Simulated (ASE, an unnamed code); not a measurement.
# Wurtzite SiC, size series (128 atoms): support functions against a reference

Wanted: errors and times of a linear-scaling basis for wurtzite SiC, size series (128 atoms). A setting counts as converged where the r.m.s. difference of forces stays under 1 % of the r.m.s. force.

Method: Kohn-Sham DFT, PBE, PAW (set soft_2), plane waves, in the unnamed code.

## (1) The starting structure

The cell holds 128 atoms: 64 Si and 64 C. Its edges and angles: a = 12.304 Å, b = 12.304 Å, c = 10.096 Å, α = 90.0°, β = 90.0°, γ = 120.0°. It derives from SiC (wurtzite), repeated 4×4×2. Wurtzite SiC (a = 3.076 Å, c = 5.048 Å), 4 x 4 x 2 conventional cells; every coordinate displaced by a Gaussian of 0.08 Å.

What the set-up can't give: Only the Γ point is sampled, in a cell whose shortest periodic width is 10 Å.

## (2) Plane-wave single point

The first run fixes the reference, at a cutoff of 420 eV.

File input.yaml:

```yaml
crystal:
  lattice:
    - [12.304, 0.0, 0.0]
    - [-6.152, 10.65558, 0.0]
    - [0.0, 0.0, 10.096]
  atoms:
    - { symbol: Si, position: [0.009, 0.00315, 0.00204] }
    - { symbol: C, position: [0.07873, 0.17111, 0.06488] }
    - { symbol: Si, position: [0.08192, 0.17079, 0.25402] }
    - { symbol: C, position: [0.00501, 0.00684, 0.30757] }
    - { symbol: Si, position: [0.00099, 0.00431, 0.49234] }
    - { symbol: C, position: [0.0915, 0.17191, 0.56027] }
    - { symbol: Si, position: [0.09621, 0.18592, 0.75154] }
    - { symbol: C, position: [0.00168, 0.00356, 0.81427] }
    - { symbol: Si, position: [0.01343, 0.25336, 0.01031] }
    - { symbol: C, position: [0.09278, 0.40776, 0.06461] }
    - { symbol: Si, position: [0.08272, 0.41042, 0.25338] }
    - { symbol: C, position: [0.00092, 0.24804, 0.31816] }
    - { symbol: Si, position: [0.00244, 0.26152, 0.50632] }
    - { symbol: C, position: [0.07563, 0.41785, 0.55802] }
    - { symbol: Si, position: [0.07184, 0.41203, 0.75984] }
    - { symbol: C, position: [0.00565, 0.26062, 0.82131] }
    - { symbol: Si, position: [0.9955, 0.51143, 7.0e-05] }
    - { symbol: C, position: [0.05723, 0.65094, 0.06232] }
    - { symbol: Si, position: [0.07905, 0.66564, 0.26758] }
    - { symbol: C, position: [0.99603, 0.50155, 0.30716] }
    - { symbol: Si, position: [0.01074, 0.51326, 0.49381] }
    - { symbol: C, position: [0.07721, 0.64703, 0.57335] }
    - { symbol: Si, position: [0.07404, 0.66559, 0.73754] }
    - { symbol: C, position: [0.99188, 0.50401, 0.81957] }
    - { symbol: Si, position: [0.0011, 0.75325, 0.98921] }
    - { symbol: C, position: [0.0967, 0.90963, 0.06101] }
    - { symbol: Si, position: [0.06675, 0.90762, 0.25922] }
    - { symbol: C, position: [0.00269, 0.7616, 0.32213] }
    - { symbol: Si, position: [0.98283, 0.74211, 0.50116] }
    - { symbol: C, position: [0.09101, 0.92768, 0.57509] }
    - { symbol: Si, position: [0.09552, 0.93352, 0.76492] }
    - { symbol: C, position: [0.01173, 0.75451, 0.81649] }
    [... 90 atom lines left out ...]
    - { symbol: Si, position: [0.83229, 0.9179, 0.25179] }
    - { symbol: C, position: [0.75268, 0.75159, 0.30701] }
    - { symbol: Si, position: [0.74802, 0.7578, 0.4991] }
    - { symbol: C, position: [0.84039, 0.92589, 0.57038] }
    - { symbol: Si, position: [0.82772, 0.89576, 0.75065] }
    - { symbol: C, position: [0.7572, 0.75557, 0.80767] }
kpoints:
  mp_grid: { grid: [1, 1, 1] }
hamiltonian:
  xc: pbe
scf:
  occupations: { method: fixed }
output:
  forces: true
  stress: true
  populations: true
  dos:
    method: { smearing: { sigma: 0.08 } }
    de: 0.1
    projected: { site_lists: { C: [C], Si: [Si] } }
  eigenvalues: true
```

Run with:

```console
> dft run input.yaml --threads 32 --pin off --max-ram 92160MiB --backend cuda --events-out ev --progress --plain --runs-dir out --max-vram 78GiB
```

Numbers of over 12 decimals in the logs are rounded to 6 here.

The program printed:

```text
Engine: dft, aarch64-unknown-linux-gnu
Pseudopotentials: kind: paw
Pseudopotential: Si, paw, valence charge 4, recommended cutoff 420 eV (normal), Si.paw
Pseudopotential: C, paw, valence charge 4, recommended cutoff 420 eV (normal), C.paw
Functional definition: PBE
  parameter kappa = 0.804
  parameter beta = 0.066725
  exchange = pbe_x(kappa = kappa, mu = beta*pi^2/3)
  correlation = pbe_c(beta = beta)
device memory: the entry about to start is reckoned to put 4.4 GiB on a device that reports 132.9 GiB free (of which the cap on the GPU budget leaves the run 78.0 GiB)
GPU FFT provider: cuFFT
GPU libraries: cuBLAS 13.8.1, cuFFT 12.4.0, cuSOLVER 12.3.2
GPU matrix products: emulated (plane waves: as basis.precision tells), large ones in fixed point in workspaces of 1.00 GiB
Crystal: 128 atoms, lattice volume = 1323.649 Å³
Basis set: ecut = 420 eV, 25863 PW (Γ), exchange–correlation on 180×180×144 points (8 copies of the dense FFT grid, shifted against one another)
Bands: 384, of which v1, the nominal top of the filled ones, is band 256 counted from 1 (255 counted from 0)
Symmetry: 1 space group operations
Space group: P1 (ITA 1), of the structure as read, at distance tolerance 1.1e-4 Å
k-points: 1
Non-local potential: Si, projectors of the file, l = 0: 2, l = 1: 2, l = 2: 2
Non-local potential: C, projectors of the file, l = 0: 2, l = 1: 2, l = 2: 1
PAW form: soft (Blöchl's): semilocal exchange-correlation on the pseudo side does not see the compensation charge
PAW one-centre angular grid: Si, 110 points (default); XC on 64 Gauss nodes
PAW one-centre angular grid: C, 110 points (default); XC on 64 Gauss nodes
Initial density: superposition of atomic densities (neutral atoms: chi_scale 0, normalization atom), corrected by the library's trained network
Initial wavefunctions: pseudopotential atomic-orbital guess
GPU buffer pool allocated for 583200 grid points (all kernels)
GPU transforms: local potential and band sums: pruned to the plane-wave sphere, on 81×81×72
Functional: x = pbe(κ = 0.804, μ = 0.219515), c = pbe(β = 0.066725)
SCF iter   1: F=—  HF=-56739.357570 eV  |F-HF|=—  |Δ(HF+E_count)|=         —  Δρ=3.51e-3  dr2=1.73e-1  ethr=1.77e-3  ⟨swp⟩=5.0  Hψ=1427  notcnv=0  defer=125
preconditioner: auto → Resta (q_TF=auto, 2.329 Å⁻¹)  ε∞=4.9  [insulator: Δε(μ)=1.832 eV  Ē_g=11.719 eV  n_scr=276 (ndim 8)  ℏωp=23.1 eV  f_vac=0.000  ε∞_Penn≈4.9]
SCF iter   2: F=—  HF=-56739.342542 eV  |F-HF|=—  |Δ(HF+E_count)|=   1.50e-2  Δρ=1.86e-3  dr2=3.55e-2  ethr=3.38e-5  ⟨swp⟩=2.0  Hψ=584  notcnv=0  defer=126
SCF iter   3: F=—  HF=-56739.341179 eV  |F-HF|=—  |Δ(HF+E_count)|=   1.36e-3  Δρ=4.58e-4  dr2=2.61e-3  ethr=6.94e-6  ⟨swp⟩=4.0  Hψ=589  notcnv=0  defer=126
SCF iter   4: F=—  HF=-56739.338992 eV  |F-HF|=—  |Δ(HF+E_count)|=   2.19e-3  Δρ=1.09e-4  dr2=1.38e-4  ethr=5.10e-7  ⟨swp⟩=2.0  Hψ=504  notcnv=0  defer=126
SCF iter   5: F=—  HF=-56739.343444 eV  |F-HF|=—  |Δ(HF+E_count)|=   4.45e-3  Δρ=2.69e-5  dr2=9.65e-6  ethr=2.70e-8  ⟨swp⟩=2.0  Hψ=520  notcnv=0  defer=120
SCF iter   6: F=—  HF=-56739.343444 eV  |F-HF|=—  |Δ(HF+E_count)|=   3.12e-7  Δρ=1.04e-5  dr2=1.70e-6  ethr=1.88e-9  ⟨swp⟩=2.0  Hψ=520  notcnv=0  defer=120
SCF iter   7: F=—  HF=-56739.343444 eV  |F-HF|=—  |Δ(HF+E_count)|=   7.31e-8  Δρ=2.96e-6  dr2=1.17e-7  ethr=3.33e-10  ⟨swp⟩=2.0  Hψ=584  notcnv=0  defer=120
SCF iter   8: F=-56739.343444 eV  HF=-56739.343444 eV  |F-HF|=1.19e-9  |Δ(HF+E_count)|=   4.49e-8  Δρ=7.12e-7  dr2=8.37e-9  ethr=1.95e-11  ⟨swp⟩=16.0  Hψ=2487  notcnv=0
SCF 1 converged in 8 iterations: F = -56739.343444 eV  dr2 = 8.37e-9
  greatest PAW one-centre occupation: 0.682 electrons in one spin orbital (limit 2), on the C atom at site 39 (counted from 0), in its partial waves of l = 0
SCF converged after 8 iterations
Free energy (F): -56739.343444 eV
Harris-Foulkes:  -56739.343444 eV  (|F-HF|=1.19e-9)
Internal energy: -56739.343444 eV  (E = F + TS)
E sigma→0 (E₀):  -56739.343444 eV
Fermi energy:    10.071825 eV
--- Per-component energies (eV) ---
  E_band       = 1836.143156
  E_kinetic    = 8752.191854
  E_local      = -6991.437475  (includes V_loc(G=0)·N_el)
  E_nonlocal   = 3348.624175
  E_hartree    = 2169.802813
  E_xc         = -6766.747264
  E_vxc        = -7017.275492  (∫ρ·V_xc dr)
  E_paw        = -39179.404495  (= ΣΔE_a)
  E_vpaw       = -595.564558  (= ΣTr[D̂ρ^β])
  E_aug_tail   = 0.000889  (compensation charges beyond the density's cutoff)
  E_ewald      = -18072.373941
  E_smearing   = -0.000000  (= −TS)
  E_closure    = 0.000000  (closes the sum)
  Σ components = -56739.343444   (vs F -56739.343444, Δ=0.00e0)
--- Forces (eV/Å), atoms counted from 1 ---
[... 128 lines of forces left out ...]
  max |Σ_I F_I| component: 3.04e-5 eV/Å
--- Stress (GPa, compression-positive) ---
        7.453807       1.113370      -0.104463
        1.113371      15.167220       0.572553
       -0.104464       0.572552       8.982889
  P = ⅓ Tr σ = 10.5346 GPa (105.346 kbar)
--- Band table (eV) ---
[... left out ...]
--- Löwdin populations: 128 sites ---
  site symbol       q [e]
[... 128 lines, one an atom, left out ...]
  spilling = 0.010518 (of n_electrons = 512.000000)
```

Run time: 1.8 s. Hardware: 1 × NVIDIA GB200 with 32 threads of Arm Neoverse V2, shared host; peak memory 1.2 GiB; 4.8 s of CPU time.

Reading the cycles: dr2 is the Hartree energy of the density residual (eV), the measure of convergence; HF is the Harris–Foulkes estimate of the energy, which meets the free energy F at convergence.

That memory is the host's; the program planned up to 4.4 GiB on the GPU. Forces of this run were stored rounded, and per-atom blocks of the log weren't kept.

Numbers from this run:

| Item | Value |
| --- | --- |
| free energy | -56739.3434 eV |
| free energy per atom | -443.2761 eV/atom |
| SCF cycles | 8 |
| pressure | 10.53 GPa |
| r.m.s. force component | 2.786 eV/Å |
| longest force | 13.93 eV/Å |
| Fermi energy | 10.07 eV |
| gap (highest filled to lowest empty level) | 1.777 eV |
| spilling of the projection | 0.01052 |

Neighbours are counted within 2.28 Å (C-Si), cutoffs set anew for this text.

Length of the force by element and coordination:

```csv
element,coordination,atoms,mean length of the force (eV/Å),spread,least,most
C,all,64,4.01,2.59,0.797,13.9
C,3,1,4.44,-,4.44,4.44
C,4,63,4.01,2.61,0.797,13.9
Si,all,64,4.18,2.51,0.820,12.7
Si,3,1,4.93,-,4.93,4.93
Si,4,63,4.17,2.53,0.820,12.7
```

Löwdin charges by element and coordination (they lack the spilled electrons, 0.042 e an atom on average):

| element | coordination | atoms | mean charge (e) | spread | least | most |
| --- | --- | --- | --- | --- | --- | --- |
| C | all | 64 | -1.00 | 0.0338 | -1.08 | -0.932 |
| C | 3 | 1 | -0.994 | - | -0.994 | -0.994 |
| C | 4 | 63 | -1.00 | 0.0341 | -1.08 | -0.932 |
| Si | all | 64 | 1.09 | 0.0458 | 0.972 | 1.18 |
| Si | 3 | 1 | 0.972 | - | 0.972 | 0.972 |
| Si | 4 | 63 | 1.09 | 0.0438 | 0.991 | 1.18 |

States in the cell by windows of 1 eV, zero at the Fermi level; some projections on atomic orbitals stand beside the total:

```csv
from (eV),to (eV),total,C p,Si p,Si s,C s
-14,-13,22.5,1.9,6.4,5.4,8.7
-13,-12,31.6,2.0,9.2,5.6,14.6
-12,-11,29.3,1.7,9.4,3.5,14.5
-11,-10,13.4,0.5,4.7,0.6,7.5
-10,-9,4.9,2.5,1.2,1.1,0.2
-9,-8,30.2,14.8,5.8,7.7,1.8
-8,-7,34.2,16.9,4.6,9.8,2.7
-7,-6,31.0,16.0,10.1,2.2,2.4
-6,-5,63.5,34.6,17.3,5.9,5.1
-5,-4,23.2,13.5,6.8,1.5,1.2
-4,-3,71.8,47.1,18.8,2.4,2.5
-3,-2,66.8,46.3,17.2,1.2,1.2
-2,-1,38.8,29.5,7.6,0.5,0.4
-1,0,19.2,16.0,2.3,0.1,0.2
0,1,0.4,0.4,0.0,0.0,0.0
1,2,5.2,0.7,2.3,0.6,0.6
2,3,24.9,3.0,12.2,1.7,3.7
3,4,44.2,6.7,19.1,6.1,5.7
4,5,40.7,7.0,14.6,6.4,4.8
```

The curve was stored every 0.10 eV, coarse against its broadening of 0.08 eV, so these counts are rough.

With fixed occupations the program's Fermi level is the highest filled level; weight inside the gap is the broadening of levels at its edges.

Between -17 and -14 eV lie 31 more states.

Not all projections were asked for or kept, so they needn't add up to the total.

The levels nearest the highest filled one (over half full), pooled over k-points and spins:

| level less the highest filled one (eV) | occupation |
| --- | --- |
| -0.609 | 2 |
| -0.567 | 2 |
| -0.372 | 2 |
| -0.321 | 2 |
| -0.238 | 2 |
| 0 | 2 |
| 1.78 | 0 |
| 1.96 | 0 |
| 2.03 | 0 |
| 2.19 | 0 |
| 2.27 | 0 |
| 2.34 | 0 |

Mean Löwdin charges: C -1.00, Si +1.09 e (they miss 1.1 % of the electrons, so they add up to more than the cell's charge).

## (3) Local order

Bonds and neighbours are counted at the geometry of the runs.

Density 3.22 g/cm³, 10.34 Å³ an atom.

Pair distribution functions g(r), in bins of 0.1 Å:

```
r (Å)  total   C-C  C-Si  Si-Si
 1.45   0.00  0.00  0.00   0.00
 1.55   0.16  0.00  0.32   0.00
 1.65   0.43  0.00  0.86   0.00
 1.75   1.87  0.00  3.74   0.00
 1.85   2.52  0.00  5.04   0.00
 1.95   2.99  0.00  5.97   0.00
 2.05   1.08  0.00  2.17   0.00
 2.15   0.20  0.00  0.40   0.00
 2.25   0.03  0.00  0.05   0.00
 2.35   0.02  0.00  0.05   0.00
 2.45   0.00  0.00  0.00   0.00
 2.55   0.00  0.00  0.00   0.00
 2.65   0.00  0.00  0.00   0.00
 2.75   0.10  0.34  0.00   0.07
 2.85   0.49  0.88  0.00   1.08
 2.95   2.21  4.13  0.06   4.60
 3.05   3.58  6.75  0.49   6.58
 3.15   3.02  5.24  0.70   5.45
 3.25   1.54  3.09  0.34   2.40
 3.35   0.54  0.32  0.59   0.64
 3.45   0.84  0.09  1.61   0.04
 3.55   1.61  0.00  3.22   0.00
 3.65   1.72  0.00  3.44   0.00
 3.75   1.04  0.00  2.07   0.00
 3.85   0.21  0.00  0.42   0.00
 3.95   0.04  0.00  0.08   0.00
 4.05   0.03  0.06  0.00   0.06
 4.15   0.32  0.51  0.16   0.45
 4.25   0.89  0.93  0.68   1.28
 4.35   1.75  2.09  1.65   1.60
 4.45   1.46  1.04  1.81   1.17
 4.55   0.94  0.42  1.38   0.57
 4.65   0.92  0.14  1.72   0.07
 4.75   1.08  0.02  2.14   0.02
 4.85   0.79  0.02  1.53   0.06
 4.95   0.42  0.40  0.44   0.40
 5.05   0.41  0.77  0.14   0.60
 5.15   0.81  1.57  0.00   1.66
 5.25   1.36  2.57  0.00   2.89
 5.35   1.66  3.45  0.04   3.11
 5.45   1.36  2.22  0.44   2.36
 5.55   0.76  0.52  1.01   0.52
 5.65   0.85  0.24  1.46   0.26
 5.75   1.04  0.85  1.29   0.73
```

Bonds by pair of elements; cutoffs follow the first minimum of g(r), held within bounds set by covalent radii, and pairs that aren't listed don't count as bonded (cutoffs were set anew for this text, so counts can differ from the run's own analysis):

```csv
pair A-B,cutoff (Å),bonds,mean length (Å),spread (Å),shortest (Å),B about A,A about B
C-Si,2.28,255,1.89,0.116,1.53,3.98,3.98
```

How many atoms have how many bonded neighbours:

```
element  mean  3   4
      C  3.98  1  63
     Si  3.98  1  63
```

Bond angles (no mean is given where the spread exceeds 20°):

```csv
angle,count,mean (°),spread (°)
Si-C-Si,381,109,5.3
C-Si-C,381,109,5.1
```

Bond length by coordination (bonds to H left out):

| element | coordination | atoms | mean bond length (Å) |
| --- | --- | --- | --- |
| C | 3 | 1 | 1.81 |
| C | 4 | 63 | 1.89 |
| Si | 3 | 1 | 1.92 |
| Si | 4 | 63 | 1.89 |

Rings of the network by King's shortest-path rule, up to 12 atoms, one path for each pair of neighbours; H, halogens, alkali and alkaline-earth atoms are left out, and the last column divides by all other atoms, bonded or not:

```csv
ring size (atoms),rings,per network atom
6,244,1.91
8,2,0.016
```

First main peaks of g(r), for some of the pairs, lie near 3.08 Å (C-C), 1.90 Å (C-Si) and 3.07 Å (Si-Si). Counting bonds as in the table, 98 % of C atoms have 4 and 98 % of Si atoms have 4 bonded neighbours. The Si-C-Si angle averages 109° with a spread of 5°. Rings of 6 atoms are the most common (99 % of those counted); sizes run from 6 to 8.

[end of part 1 of 2]

[Logs are printed without paths, hosts, clocks, repeated set-up lines and the standing remarks that a program may print on its own settings, such as how far it seeks lower states.]

[Hosts, paths, dates, database ids (printed as entryN), source tags and the programs' standing remarks are cut or masked in the printed files.]
